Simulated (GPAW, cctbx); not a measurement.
# monoclinic HfO2: what bonding does to one electron reflection, worked out

monoclinic HfO2, P2_1/c (no. 14), a = 5.1627 Å, b = 5.2187 Å, c = 5.3433 Å, α = 90.00°, β = 99.57°, γ = 90.00°.

```
atom  mult.       x       y       z
 Hf1      4  0.2764  0.0423  0.2073
  O1      4  0.0693  0.3322  0.3455
  O2      4  0.4489  0.7579  0.4796
```

The start was typed in with rough parameters and relaxed.

A DFT run (GPAW, PBE, 550 eV, 4×4×4 k-points, Fermi–Dirac width 0.05 eV) gives the static X-ray structure factor of 020 as 174.511 e for the conventional cell; superposed free atoms give 176.994 e. **Problem.** Find the Fourier component V of the crystal potential and the two-beam extinction distance at 300 kV in both cases.

## 1. Geometry

The cell volume is Ω = 141.96 Å³ and d(020) = 2.6094 Å, so g = 1/d = 0.3832 Å⁻¹.

## 2. The nuclei

Electrons feel nuclei as well as electrons, so the nuclear charges are summed with the same phases.

Phase sums Σ exp(2πi h·x), turned so that the total is real and positive: Hf +3.447, O -6.031. Then F_Z = 72 × (+3.447) + 8 × (-6.031) = 199.95 e. The electron term has the same sign for this reflection.

## 3. Mott–Bethe

Poisson's equation, term by term, gives V = (e/4πε₀)(F_Z − F)/(πΩg²), with e/4πε₀ = 14.3996 V Å.

The prefactor is 14.3996 × 2.6094²/(π × 141.96) = 0.21985 V per electron. Free atoms: (199.95 − 176.994) × 0.21985 = 5.046 V. Crystal: (199.95 − 174.511) × 0.21985 = 5.592 V. F changes by -1.40 % and V by +10.8 %: the same 2.48 e is measured against F_Z − F = 23.0 e in place of F = 177.0 e.

## 4. Extinction distance

In the two-beam case ξ = 1/(λU) with U = 2γm₀eV/h², that is ξ = 150.41 V Å²/(γλV).

At 300 kV, λ = 0.01969 Å and γ = 1.5871. Free atoms: ξ = 954 Å. Crystal: ξ = 861 Å. The thickness fringes go as sin²(πt/ξ), so the two patterns slip by a quarter of a period when t|1/ξ₁ − 1/ξ₀| = 1/4, at t ≈ 220 nm. Thermal motion, absorption and many-beam coupling, left out here, change a real pattern.

## 5. Answer

V(020) is 5.59 V against 5.05 V, and ξ is 861 against 954 Å. Limits: static atoms, two beams.

What the underlying runs cost (HfO2), on shared hosts:

| program | run | level | atoms | k-mesh | cutoff | hardware | wall time |
| --- | --- | --- | --- | --- | --- | --- | --- |
| GPAW | relaxation | PBE | 12 | 4×4×4 | 900 eV | 8 MPI ranks of Arm Neoverse N1 | 14 min |
| GPAW | SCF and density | PBE | 12 | 4×4×4 | 550 eV | 8 MPI ranks of Arm Neoverse N1 | 72 s |
| cctbx | structure factors | – | – | – | – | 1 thread of Arm Neoverse N1 | 0.49 s |

Each time is that of one step. Some steps read the files of earlier runs, which need not all be listed here.

[Outputs are excerpts: Python notices, other lines and further rows are left out; steps that failed or that the build refused (PBEsol, TPSS) are not shown.]

[Logs are printed without paths, hosts, clocks, repeated set-up lines and the standing remarks that a program may print on its own settings, such as how far it seeks lower states.]
